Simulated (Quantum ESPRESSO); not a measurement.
# OCH3 on Zr(0001), fcc start, 2x2 cell: photoemission fingerprints, part 6 of 8

Aim: how the adsorbate changes the work function, the valence spectrum and the core levels in OCH3 on Zr(0001), fcc start, 2x2 cell.

Quantum ESPRESSO 7.5; DFT, PBE, plane waves, ultrasoft GBRV pseudopotentials, scalar-relativistic.

So far, work function, upper face (eV): step 3 (the clean face: planar potential) 4.16; step 7 (21 atoms, operation self-consistent run) 3.06.

**8. Projected DOS and spectra (continued)**

The intensity has structure finer than the step of the table below, so its rows give means over 2 eV, whole bins alone (the curve runs from -29.5 to 1.47 eV). Peaks (eV: height): C K -8.4: 99.8, -5.0: 38.2; C K, E along x -8.4: 116, -5.0: 55.8; C K, E along y -8.4: 115, -5.0: 57.3; C K, E along z -22.0: 10.5, -8.5: 69.0; O K -8.4: 90.8, -5.0: 99.7.

Shapes are the site's partial DOS without matrix elements, which overweights lines from ligand s bands. Intensity against emission energy less the core level's binding energy, zero at the Fermi level; means over each step; 7 of 9 lines; values in % of the unpolarised maximum:

| emission energy less the core level's binding energy (eV) | C K | C K, E along x | C K, E along y | C K, E along z | O K | O K, E along x | O K, E along y |
| --- | --- | --- | --- | --- | --- | --- | --- |
| -28 | 0.343 | 0.104 | 0.103 | 0.824 | 0.724 | 0.774 | 0.774 |
| -26 | 0.418 | 0.119 | 0.118 | 1.02 | 0.718 | 0.747 | 0.747 |
| -24 | 0.984 | 0.127 | 0.125 | 2.70 | 0.595 | 0.291 | 0.290 |
| -22 | 3.00 | 0.161 | 0.158 | 8.68 | 1.25 | 0.229 | 0.229 |
| -20 | 1.09 | 0.217 | 0.214 | 2.83 | 0.663 | 0.258 | 0.258 |
| -18 | 0.539 | 0.315 | 0.309 | 0.993 | 0.639 | 0.340 | 0.340 |
| -16 | 0.754 | 0.500 | 0.490 | 1.27 | 1.47 | 0.505 | 0.505 |
| -14 | 2.35 | 0.924 | 0.902 | 5.22 | 6.38 | 0.873 | 0.870 |
| -12 | 2.41 | 2.34 | 2.26 | 2.63 | 3.74 | 2.01 | 2.00 |
| -10 | 17.0 | 19.7 | 18.4 | 12.8 | 17.5 | 13.9 | 13.5 |
| -8 | 60.3 | 70.0 | 70.2 | 40.8 | 56.7 | 46.8 | 48.2 |
| -6 | 17.8 | 25.0 | 25.0 | 3.22 | 41.3 | 59.9 | 57.7 |
| -4 | 12.4 | 17.5 | 18.5 | 1.35 | 33.7 | 48.8 | 50.0 |
| -2 | 1.74 | 1.56 | 1.59 | 2.06 | 6.07 | 8.15 | 8.18 |
| 0 | 1.01 | 1.02 | 1.04 | 0.905 | 2.57 | 3.17 | 3.18 |

Sums over each group's atoms; left-over states aren't shared out by site. Site centres, by row:

| group | element | shell | occupied states | centre of occupied part (eV) | centre up to the window's top (eV) |
| --- | --- | --- | --- | --- | --- |
| adsorbate | H | 1s | 2.373 | -8.997 | -8.863 |
| adsorbate | C | 2s | 1.042 | -15.02 | -14.44 |
| adsorbate | C | 2p | 3.207 | -8.444 | -8.384 |
| adsorbate | O | 2s | 1.555 | -20.6 | -20.44 |
| adsorbate | O | 2p | 4.73 | -7.375 | -7.169 |
| layer 1 | Zr | 5s | 1.883 | -4.354 | -3.959 |
| layer 1 | Zr | 4p | 23.2 | -27.02 | -27.02 |
| layer 1 | Zr | 5p | 3.465 | -6.211 | -3.784 |
| layer 1 | Zr | 4d | 11.33 | -2.002 | -0.746 |
| layer 2 | Zr | 5s | 1.72 | -4.397 | -4.091 |
| layer 2 | Zr | 4p | 23.2 | -26.63 | -26.63 |
| layer 2 | Zr | 5p | 3.49 | -5.565 | -3.774 |
| layer 2 | Zr | 4d | 11.62 | -1.84 | -0.6995 |
| layer 3 | Zr | 5s | 1.725 | -4.362 | -4.07 |
| layer 3 | Zr | 4p | 23.23 | -26.69 | -26.69 |
| layer 3 | Zr | 5p | 3.474 | -5.544 | -3.727 |
| layer 3 | Zr | 4d | 11.58 | -1.822 | -0.6855 |
| other layers | Zr | 5s | 2.013 | -3.543 | -3.213 |
| other layers | Zr | 4p | 23.39 | -27.02 | -27.02 |
| other layers | Zr | 5p | 3.13 | -4.732 | -2.408 |
| other layers | Zr | 4d | 11.4 | -1.498 | -0.4563 |

Window up to 1.6 eV. Shell moments, by row:

| element | shell | occupied states an atom | centre of occupied part (eV) | rms width of occupied part (eV) | centre up to the window's top (eV) | rms width up to the window's top (eV) |
| --- | --- | --- | --- | --- | --- | --- |
| H | 1s | 0.7909 | -8.997 | 3.939 | -8.863 | 4.076 |
| C | 2s | 1.042 | -15.02 | 3.979 | -14.44 | 4.907 |
| C | 2p | 3.207 | -8.444 | 3.63 | -8.384 | 3.694 |
| O | 2s | 1.555 | -20.6 | 4.468 | -20.44 | 4.818 |
| O | 2p | 4.73 | -7.375 | 3.494 | -7.169 | 3.684 |
| Zr | 5s | 0.4587 | -4.144 | 5.571 | -3.808 | 5.516 |
| Zr | 4p | 5.814 | -26.84 | 0.3241 | -26.84 | 0.3241 |
| Zr | 5p | 0.8474 | -5.532 | 8.736 | -3.402 | 7.701 |
| Zr | 4d | 2.87 | -1.79 | 3.4 | -0.6439 | 2.867 |

Shapes are the site's partial DOS without matrix elements, which overweights lines from ligand s bands. Emission peaks, by row:

| line | energy (eV) | height (%) |
| --- | --- | --- |
| C K | -8.454 | 100 |
| C K | -5.054 | 38.4 |
| C K, E along x | -8.454 | 116.2 |
| C K, E along x | -5.054 | 56.09 |
| C K, E along y | -8.404 | 115.1 |
| C K, E along y | -5.054 | 57.45 |
| C K, E along z | -22 | 10.57 |
| C K, E along z | -13.75 | 6.983 |
| C K, E along z | -8.504 | 69.22 |
| O K | -13.75 | 8.405 |
| O K | -8.454 | 90.99 |
| O K | -5.054 | 100 |
| O K, E along x | -8.454 | 73.64 |
| O K, E along x | -5.054 | 149.3 |
| O K, E along y | -8.404 | 75.26 |
| O K, E along y | -5.054 | 147.7 |
| O K, E along z | -13.8 | 23.39 |
| O K, E along z | -8.504 | 124.3 |
| Zr L-beta2 | -1.054 | 100 |

Recipe: projected DOS times atomic cross section and asymmetry factor (linear light, 10° from the polarisation), occupied states only, Fermi edge at 300 K, a Lorentzian width of 0.1 eV growing by 0.08 eV per eV of binding energy, and a resolution of 0.35 eV. Each atom is damped by exp[−depth/(λ cos θ)], θ = 75° from the normal, λ from the universal curve. Curves are cut 10 eV under the photon energy, above any shell that the free atom's threshold puts out of reach, or at the lower edge of the window: 11.2 eV at 21.2 eV, 29.6 eV at 100 eV, 29.6 eV at 1486.7 eV and 29.6 eV at 9251.7 eV. Matrix elements of the solid and inelastic losses aren't modelled, nor non-dipole terms, which matter above 3 keV.

How the area divides among the shells (%):

| shell | 21.2 eV | 100 eV | 1486.7 eV | 9251.7 eV |
| --- | --- | --- | --- | --- |
| H 1s | 11.1 | 5.5 | 0.0 | 0.0 |
| C 2s | 0.1 | 17.3 | 0.5 | 0.1 |
| C 2p | 19.2 | 19.2 | 0.0 | 0.0 |
| O 2s | 0.0 | 12.9 | 1.6 | 0.7 |
| O 2p | 12.8 | 37.0 | 0.2 | 0.0 |
| Zr 5s | 0.1 | 0.5 | 0.8 | 2.8 |
| Zr 4p | 0.0 | 6.8 | 86.9 | 94.2 |
| Zr 4d | 56.1 | 0.9 | 9.5 | 1.5 |

Cross sections used, in Mb an electron:

| shell | 21.2 eV | 100 eV | 1486.7 eV | 9251.7 eV |
| --- | --- | --- | --- | --- |
| H 1s | 1.9 | 0.019 | 3.0e-6 | 6.0e-9 |
| C 2s | 0.58 | 0.18 | 3.1e-4 | 1.3e-6 |
| C 2p | 2.7 | 0.079 | 9.8e-6 | 6.5e-9 |
| O 2s | - | 0.26 | 9.4e-4 | 4.8e-6 |
| O 2p | 2.7 | 0.29 | 6.3e-5 | 5.3e-8 |
| Zr 5s | 0.033 | 0.016 | 2.2e-4 | 5.6e-6 |
| Zr 4p | - | 0.067 | 0.0024 | 2.3e-5 |
| Zr 4d | 5.5 | 0.029 | 5.6e-4 | 8.7e-7 |

At the Fermi level the DOS is 28.33 states/eV a cell, and on the broadened curves Zr 4d holds 79 % of the total there.

Wall times in the study that this comes from, which may hold more runs than are used here (PBE, Zr16H3CO, 21 atoms, k-mesh 6×6×1, cutoff 544.2 eV), all on 4 MPI ranks of Arm Neoverse V1, shared host:

| program | run | wall time |
| --- | --- | --- |
| Quantum ESPRESSO's pw.x | SCF | 27 min |
| Quantum ESPRESSO's projwfc.x | projections | 17 s |

Each time is that of one step. Some steps read the files of earlier runs, which need not all be listed here.

(Part 6 of 8 ends here.)

[Hosts, paths, dates, database ids (printed as entryN), source tags and the programs' standing remarks are cut or masked in the printed files.]

[Maps of the electrostatic potential energy from the unnamed code leave out the sawtooth potential of an applied field or a dipole correction, so their vacuum need not be flat; work functions include it.]
